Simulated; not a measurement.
# The I–V curve of a HfB2/SiC/HfB2 junction, part 4 of 5

What current flows through HfB2/SiC/HfB2, and is the curve linear and symmetric? Both electrodes are HfB2 AlB2(0001); the barrier is SiC zinc blende(111) (whole bilayers). In the first transport cell, after relaxation, the nearest pair of electrode and barrier is Hf–C at 2.19 Å, along the normal, at the lower face and Hf–Si at 2.87 Å, along the normal, at the upper one. All share a net of side 3.15 Å, which strains the lower electrode by +0.0 % and the barrier by +1.7 %, against typed lattice constants near PBE's. The first steps treat the bulk electrodes alone.

PBE DFT, plane waves, PAW files (the session's first sound run).

So far. Step 3 (Relaxation): The largest force component on a free atom ends at 0.031 eV/Å. The work functions of the outer faces are 6.02 and 6.02 eV. Step 4 (Current against voltage): All 5 points reached self-consistency. On every other mesh point the currents change by up to 75 %. The leads' potential repeats within 69 meV, on the large side, so longer leads could move the currents.

### Step 5. The open system: T(E)

This step: PBE DFT, plane waves, PAW files; ballistic transmission by layer matching between semi-infinite leads.

The relaxed core is set between ideal electrode layers (this cell holds 8 atomic planes between the electrodes; where that differs from the relaxed slab, whole periods were copied in or cut out without a new relaxation), which the solver continues as semi-infinite leads. A wide energy window on a coarse mesh (12×12) shows where the Fermi level lies against the barrier's bands; the projected density of states shows how far the metals' states reach in.

File input.yaml:

```yaml
crystal:
  lattice:
    - [3.15, 0.0, 0.0]
    - [-1.575, 2.7279800219, 0.0]
    - [0.0, 0.0, 76.005991163]
  atoms:
    - { symbol: Hf, position: [0.0, 0.0, 0.092098003] }
    - { symbol: B, position: [0.33333333, 0.66666667, 0.1150256733] }
    - { symbol: B, position: [0.66666667, 0.33333333, 0.1150256733] }
    - { symbol: Hf, position: [0.0, 0.0, 0.1379533437] }
    - { symbol: B, position: [0.33333333, 0.66666667, 0.160881014] }
    - { symbol: B, position: [0.66666667, 0.33333333, 0.160881014] }
    - { symbol: Hf, position: [0.0, 0.0, 0.1838086844] }
    - { symbol: B, position: [0.33333333, 0.66666667, 0.2067363548] }
    - { symbol: B, position: [0.66666667, 0.33333333, 0.2067363548] }
    - { symbol: Hf, position: [0.0, 0.0, 0.2296640251] }
    - { symbol: B, position: [0.33333333, 0.66666667, 0.2525916955] }
    - { symbol: B, position: [0.66666667, 0.33333333, 0.2525916955] }
    - { symbol: Hf, position: [0.0, 0.0, 0.2755193658] }
    - { symbol: B, position: [0.33333333, 0.66666667, 0.2984470362] }
    - { symbol: B, position: [0.66666667, 0.33333333, 0.2984470362] }
    - { symbol: Hf, position: [0.0, 0.0, 0.3213747065] }
    - { symbol: B, position: [0.33333333, 0.66666667, 0.3443023769] }
    - { symbol: B, position: [0.66666667, 0.33333333, 0.3443023769] }
    - { symbol: Hf, position: [0.0, 0.0, 0.3672300472] }
    - { symbol: B, position: [0.33333333, 0.66666667, 0.3901577176] }
    - { symbol: B, position: [0.66666667, 0.33333333, 0.3901577176] }
    - { symbol: Hf, position: [0.0, 0.0, 0.4132814853] }
    - { symbol: C, position: [0.0, 0.0, 0.4420525552] }
    - { symbol: Si, position: [0.33333333, 0.66666667, 0.4496450793] }
    - { symbol: C, position: [0.33333333, 0.66666667, 0.474909972] }
    - { symbol: Si, position: [0.66666667, 0.33333333, 0.48293715] }
    - { symbol: C, position: [0.66666667, 0.33333333, 0.5079979666] }
    - { symbol: Si, position: [0.0, 0.0, 0.5160251445] }
    - { symbol: C, position: [0.0, 0.0, 0.5410859612] }
    - { symbol: Si, position: [0.33333333, 0.66666667, 0.5494644363] }
    - { symbol: Hf, position: [0.33333333, 0.66666667, 0.5872073723] }
    - { symbol: B, position: [0.66666667, 0.33333333, 0.6098422824] }
    - { symbol: B, position: [0.0, 0.0, 0.6098422824] }
    - { symbol: Hf, position: [0.33333333, 0.66666667, 0.6327699528] }
    - { symbol: B, position: [0.66666667, 0.33333333, 0.6556976231] }
    - { symbol: B, position: [0.0, 0.0, 0.6556976231] }
    - { symbol: Hf, position: [0.33333333, 0.66666667, 0.6786252935] }
    - { symbol: B, position: [0.66666667, 0.33333333, 0.7015529638] }
    - { symbol: B, position: [0.0, 0.0, 0.7015529638] }
    - { symbol: Hf, position: [0.33333333, 0.66666667, 0.7244806342] }
    - { symbol: B, position: [0.66666667, 0.33333333, 0.7474083045] }
    - { symbol: B, position: [0.0, 0.0, 0.7474083045] }
    - { symbol: Hf, position: [0.33333333, 0.66666667, 0.7703359749] }
    - { symbol: B, position: [0.66666667, 0.33333333, 0.7932636452] }
    - { symbol: B, position: [0.0, 0.0, 0.7932636452] }
    - { symbol: Hf, position: [0.33333333, 0.66666667, 0.8161913156] }
    - { symbol: B, position: [0.66666667, 0.33333333, 0.839118986] }
    - { symbol: B, position: [0.0, 0.0, 0.839118986] }
    - { symbol: Hf, position: [0.33333333, 0.66666667, 0.8620466563] }
    - { symbol: B, position: [0.66666667, 0.33333333, 0.8849743267] }
    - { symbol: B, position: [0.0, 0.0, 0.8849743267] }
    - { symbol: Hf, position: [0.33333333, 0.66666667, 0.907901997] }
kpoints:
  mp_grid: { grid: [12, 12, 1] }
scf:
  occupations: { method: fermi_dirac, width: 0.1 }
  max_iter: 150
hamiltonian:
  xc: pbe
output:
  transmission:
    kmesh: [12, 12]
    e_range: [-3, 3]
    de: 0.1
    leads: [[9, 12], [40, 43]]
  dos: { projected: true, e_range: [-6, 5], de: 0.05 }
  write_potential: true
  write_density: true
  volumetric_format: npy
```

Started as:

```sh
dft run input.yaml --threads 8 --pin off --max-ram 16384MiB --backend cpu --events-out ev --progress --plain --runs-dir out
```

Numbers of over 12 decimals in the logs are rounded to 6 here.

What it wrote:

```text
[...]
Crystal: 52 atoms, lattice volume = 653.130 Å³
Basis set: ecut = 420 eV, 12627 PW (Γ)
Bands: 320, of which v1, the nominal top of the filled ones, is band 266 counted from 1 (265 counted from 0)
Symmetry: 6 space group operations
[...]
k-points: 19 of 144 (time reversal used)
[...]
SCF iter   1: F=—  HF=-259494.701709 eV  |F-HF|=—  |Δ(HF+E_count)|=         —  Δρ=6.74e-3  dr2=5.02e1  ethr=1.77e-3  ⟨swp⟩=7.2  Hψ=25234  notcnv=0  defer=372
[...]
SCF iter  12: F=-259494.370377 eV  HF=-259494.370377 eV  |F-HF|=4.19e-9  |Δ(HF+E_count)|=   1.29e-8  Δρ=7.61e-7  dr2=1.11e-8  ethr=1.88e-11  ⟨swp⟩=16.7  Hψ=24190  notcnv=0
SCF 1 converged in 12 iterations: F = -259494.370377 eV  dr2 = 1.11e-8
[...]
transmission: 144 of 1368 steps passed
transmission: 278 of 1368 steps passed
[...]
transmission: 1368 of 1368 steps passed
[...]
SCF converged after 12 iterations
Free energy (F): -259494.370377 eV
[...]
Internal energy: -259494.070240 eV  (E = F + TS)
E sigma→0 (E₀):  -259494.220308 eV
Entropy (-TS):   -0.300137 eV (-5.772 meV/atom)
Fermi energy:    14.961080 eV
[...]
--- Band table (eV; the first three rows and the last of 19) ---
  k-point 0: bands = [... 262 lower, 15.3363, 15.3363, 15.4077, 15.5829, 15.5829, 15.5917, 15.5917, 15.9403, ... 50 higher]
  k-point 1: bands = [... 262 lower, 15.2978, 15.3868, 15.4690, 15.5208, 15.5263, 15.8697, 15.8928, 15.9106, ... 50 higher]
  k-point 2: bands = [... 262 lower, 14.3491, 14.4204, 14.6468, 14.8017, 14.8025, 15.4878, 15.7112, 16.1653, ... 50 higher]
  k-point 18: bands = [... 262 lower, 14.2969, 14.9009, 15.1286, 15.1413, 15.1413, 15.1418, 15.1418, 15.2984, ... 50 higher]
--- Transmission ---
  basis      : 73 plane waves across, 72 finite elements along
  points     : 19, standing for a mesh of 12 x 12
  energies   : 61 from -3.000000 to 3.000000 eV about the Fermi level, 0.100000 eV apart; the leads are filled to 0.000000 eV, and channels, transmission and decay are at 0.000000 eV
  crystal 0  : B2Hf1, at the sites [9, 12], period 3.4853 Å, over 24.40 Å; its Hamiltonian steps by up to 68.2 meV: too much for a lead, lay more layers or, if its atoms are ordered, name the step of that order
    offset         : up to 0.0000 Å between an atom of the period and one for which it stands
    channels       : 3.402778e-1 a spin
    conductance    : none, the energies end too early or step too widely for 300 K: set another output.transmission.e_range or a lower de, or, where they end at an eighth of basis.ecutwfc, a higher one
    slowest decay  : 0.0926 /Å at (0.2500, 0.1667)
  crystal 1  : Hf1B2, at the sites [40, 43], period 3.4853 Å, over 24.40 Å; its Hamiltonian steps by up to 68.4 meV: too much for a lead, lay more layers or, if its atoms are ordered, name the step of that order
[...]
channels       : 3.402778e-1 a spin
[...]
slowest decay  : 0.0929 /Å at (0.2500, 0.1667)
  junction   : crystal 0 to crystal 1, 19.03 to 56.98 Å
    transmission   : 2.456601e-4 a spin
[...]
```

Wall time 7.1 min (8 threads of Arm Neoverse N1, shared host); peak memory 9.5 GiB; 54 min of CPU time.

This step gave:

```yaml
level_to_which_the_leads_are_filled: 0 eV from the Fermi level
transmission_at_the_fermi_level_a_spin_zone_mean: 2.46e-4
channels_of_the_lower_lead: 0.3403
channels_of_the_upper_lead: 0.3403
potential_step_in_the_lower_lead: 68.2 meV
potential_step_in_the_upper_lead: 68.4 meV
```

One spin. Transmission, zone mean against energy, zero at the Fermi level:

```csv
energy (eV),"transmission, zone mean"
-3.00,0.0228
-2.80,0.0247
-2.60,0.0528
-2.40,0.192
-2.20,0.0650
-2.00,0.0413
-1.90,0.0655
-1.80,0.00867
-1.60,0.0121
-1.50,0.0964
-1.30,0.0520
-1.10,0.0713
-0.90,0.0187
-0.70,0.0124
-0.50,0.00365
-0.30,0.00278
-0.10,3.0e-4
0.00,2.5e-4
0.10,3.8e-4
0.30,0.0108
0.50,0.00241
0.70,0.00134
0.90,0.00116
1.10,8.9e-4
1.30,3.9e-4
1.60,7.3e-4
1.80,9.9e-4
2.00,0.0166
2.20,0.00447
2.40,0.0284
2.60,0.0199
2.80,0.0430
3.00,0.0609
```

One spin. Table of open channels, zone mean by energy, zero at the Fermi level:

```csv
energy (eV),lower lead,upper lead
-3.00,0.576,0.576
-2.70,0.507,0.549
-2.40,0.812,0.812
-2.10,0.854,0.854
-1.90,0.812,0.812
-1.60,0.688,0.688
-1.30,0.646,0.646
-1.00,0.632,0.632
-0.70,0.340,0.340
-0.40,0.257,0.257
-0.10,0.340,0.340
0.00,0.340,0.340
0.10,0.340,0.340
0.40,0.479,0.479
0.70,0.688,0.688
1.00,1.03,1.03
1.30,1.20,1.20
1.60,1.62,1.62
1.90,1.69,1.69
2.10,1.81,1.81
2.40,1.66,1.66
2.70,1.81,1.81
3.00,2.01,2.01
```

Transmission over k1 and k2. At 0.0000 eV from the Fermi level.

Values in units of 1e-3, 12 rows by 12 columns:
```
0.0 0.0 0.0 0.0 0.0 0.0 0.0 0.0 0.1 0.0 0.0 0.1
1.0 0.0 0.0 0.0 2.9 0.0 0.0 0.0 1.0 0.0 0.0 0.0
0.0 0.0 0.0 0.0 0.0 0.0 0.0 0.0 0.0 0.0 0.0 0.0
1.0 0.0 2.9 0.0 0.0 0.6 0.0 0.0 2.9 0.0 1.0 0.1
0.0 0.0 0.0 0.0 0.6 0.3 0.3 0.6 0.0 0.0 0.0 0.0
0.0 0.0 0.0 0.0 0.0 0.3 0.4 0.3 0.0 0.0 0.0 0.0
0.0 0.0 0.0 0.0 0.0 0.6 0.3 0.3 0.6 0.0 0.0 0.0
1.0 0.1 1.0 0.0 2.9 0.0 0.0 0.6 0.0 0.0 2.9 0.0
0.0 0.0 0.0 0.0 0.0 0.0 0.0 0.0 0.0 0.0 0.0 0.0
1.0 0.0 0.0 0.0 1.0 0.0 0.0 0.0 2.9 0.0 0.0 0.0
0.0 0.1 0.0 0.0 0.1 0.0 0.0 0.0 0.0 0.0 0.0 0.0
0.0 0.0 1.0 0.0 1.0 0.0 0.0 0.0 1.0 0.0 1.0 0.0
```
Columns: k1 (b1) from -0.5 to 0.417; rows upwards: k2 (b2) from -0.5 to 0.417.

Open channels of the lower lead over k1 and k2. At 0.0000 eV from the Fermi level.

Values, 12 rows by 12 columns:
```
0.00 0.00 0.00 0.00 0.00 0.00 0.00 0.00 1.00 0.00 0.00 1.00
1.00 0.00 0.00 0.00 2.00 0.00 0.00 0.00 1.00 0.00 0.00 0.00
0.00 0.00 0.00 0.00 0.00 0.00 0.00 0.00 0.00 0.00 0.00 0.00
1.00 0.00 2.00 0.00 0.00 2.00 0.00 0.00 2.00 0.00 1.00 1.00
0.00 0.00 0.00 0.00 2.00 1.00 1.00 2.00 0.00 0.00 0.00 0.00
0.00 0.00 0.00 0.00 0.00 1.00 1.00 1.00 0.00 0.00 0.00 0.00
0.00 0.00 0.00 0.00 0.00 2.00 1.00 1.00 2.00 0.00 0.00 0.00
1.00 1.00 1.00 0.00 2.00 0.00 0.00 2.00 0.00 0.00 2.00 0.00
0.00 0.00 0.00 0.00 0.00 0.00 0.00 0.00 0.00 0.00 0.00 0.00
1.00 0.00 0.00 0.00 1.00 0.00 0.00 0.00 2.00 0.00 0.00 0.00
0.00 1.00 0.00 0.00 1.00 0.00 0.00 0.00 0.00 0.00 0.00 0.00
0.00 0.00 1.00 0.00 1.00 0.00 0.00 0.00 1.00 0.00 1.00 0.00
```
Columns: k1 (b1) from -0.5 to 0.417; rows upwards: k2 (b2) from -0.5 to 0.417.

Projected DOS an atom over height of the atomic layer and energy from the Fermi level. Layers: Hf B2 Hf B2 Hf B2 Hf B2 Hf B2 Hf B2 Hf B2 Hf C Si C Si C Si C Si Hf B2 Hf B2 Hf B2 Hf B2 Hf B2 Hf B2 Hf B2 Hf; projections on atoms miss part of the total, and the computed bands can run out at the top of the range; a column is the mean of 3 neighbouring layers, the last of those left over.

Ten even steps from '0' (0.00 states/eV) to '9' (0.90 states/eV), each cell a mean:
```
8574612557486
7585823658575
7584712547476
8464711546476
7464501336367
8363501235358
6343400235346
6353400125346
3131610212223
6011600811018
7010100301019
3111212912113
4231452422133
6232683534246
6353654635355
5565655556564
4555465555554
5788665578875
4444444444444
3434343343433
3434343343433
2222221222222
```
Columns: height of the atomic layer (Å) from 8.74 to 68.1 (not evenly spaced); rows upwards: energy from the Fermi level (eV) from -6 to 5.05.

At the Fermi level the transmission is 2.5e-4, as a zone mean for one spin on this coarse mesh. At the Fermi level the layers of this cell's barrier hold from 0.0076 to 0.13 states an eV and atom. In the worse lead the potential repeats within 68 meV, which the program flags as too much for a lead, so G carries that doubt.

(Continued in part 5 of 5.)

[Logs are printed without paths, hosts, clocks, repeated set-up lines and the standing remarks that a program may print on its own settings, such as how far it seeks lower states.]

[Hosts, paths, dates, database ids (printed as entryN), source tags and the programs' standing remarks are cut or masked in the printed files.]
